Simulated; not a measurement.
Records of electronic-structure calculations.

```
A hypothetical structure for Zr3NbN
1.0
     4.50092    0.00000    0.00000
     0.00000    4.50092    0.00000
     0.00000    0.00000    4.50092
Nb Zr N
1 3 1
Direct
  0.00000 0.00000 0.00000
  0.50000 0.50000 0.00000
  0.50000 0.00000 0.50000
  0.00000 0.50000 0.50000
  0.50000 0.50000 0.50000
# method: DFT, PBE, plane-wave PAW, files of the set soft_1, scalar-relativistic, no spin, cell and ions relaxed at zero pressure; PAW set soft_1
# program: unnamed code
# settings: cutoff 420 eV, 6×6×6 k-mesh, Fermi-Dirac occupations, smearing width 0.05 eV, PAW set soft 1
# cost: 1 run, 5.6 s in all on 4 threads of Arm Neoverse V1, shared host (the runs of this entry)
# notes: The runs have no spin, and magnetism wasn’t tested.
# space group, relaxed: Pm-3m
# conventional cell: a = 4.501, b = 4.501, c = 4.501 Å; α = 90.0°, β = 90.0°, γ = 90.0°
# volume per atom: 18.24 Å³ (guess 20.20)
```

[Logs are printed without paths, hosts, clocks, repeated set-up lines and the standing remarks that a program may print on its own settings, such as how far it seeks lower states.]

[Hosts, paths, dates, database ids (printed as entryN), source tags and the programs' standing remarks are cut or masked in the printed files.]
